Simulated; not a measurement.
Records of electronic-structure calculations. Some values are withheld and marked by numbers in brackets.

The 1T-ZrSe2 bilayer (AA) under a gate. The cell holds 6 atoms: 4 Se and 2 Zr. Cell: a = 3.745 Å, b = 3.745 Å, c = 49.249 Å, α = 90.0°, β = 90.0°, γ = 120.0°. Regions: layer 1: 1T-ZrSe2, 3 atoms (2 Se and 1 Zr); layer 2: 1T-ZrSe2, 3 atoms (2 Se and 1 Zr). Vacuum lies along c. The calculation used plane-wave DFT, PBE-D3(BJ), built-in PAW (and 1 further level or step), with cutoff 420 eV, 42×42×1 k-mesh, Fermi-Dirac occupations, smearing width 0.02585 eV, 2 layers, stack 1T-ZrSe2 bilayer (AA), gates one, above, added electrons 0, PAW set soft 2, distance from the layer to a gate 5 Å in one of its runs. The gap with uncharged gates is 0.267 eV and the gate voltage at 10×10¹³ holes per cm² is [1]. The gate voltage at 10×10¹³ electrons per cm² is +7.29 V and the total capacitance near 8×10¹³ holes per cm² are 2.09 µF/cm². It took 12 runs, 64 min in all on 4 threads of Arm Neoverse V1, shared host (the runs of this entry). The program's warnings: xc potential rough in thin density. Spin-orbit coupling is left out.

```xyz
6
Lattice="3.7449 0.0000 0.0000 -1.8725 3.2432 0.0000 0.0000 0.0000 49.2492" Properties=species:S:1:pos:R:3
Se    1.8725    1.0811   20.0000
Zr    0.0000    0.0000   21.5986
Se    0.0000    2.1621   23.1933
Se    1.8725    1.0811   26.0559
Zr    0.0000    0.0000   27.6506
Se    0.0000    2.1621   29.2492
```

Q: Give the missing entries.

[1] gate voltage at 10×10¹³ holes per cm² (1T-ZrSe2 bilayer, AA): -7.84 V. Putting 10×10¹³ holes per cm² on the layer takes -7.84 V on the gate; how far the Fermi level moves against the bands is taken for single layers without spin and with an even electron count alone.

[Logs are printed without paths, hosts, clocks, repeated set-up lines and the standing remarks that a program may print on its own settings, such as how far it seeks lower states.]

[Hosts, paths, dates, database ids (printed as entryN), source tags and the programs' standing remarks are cut or masked in the printed files.]

[Maps of the electrostatic potential energy from the program leave out the sawtooth potential of an applied field or a dipole correction, so their vacuum need not be flat; planar profiles and work functions include it.]
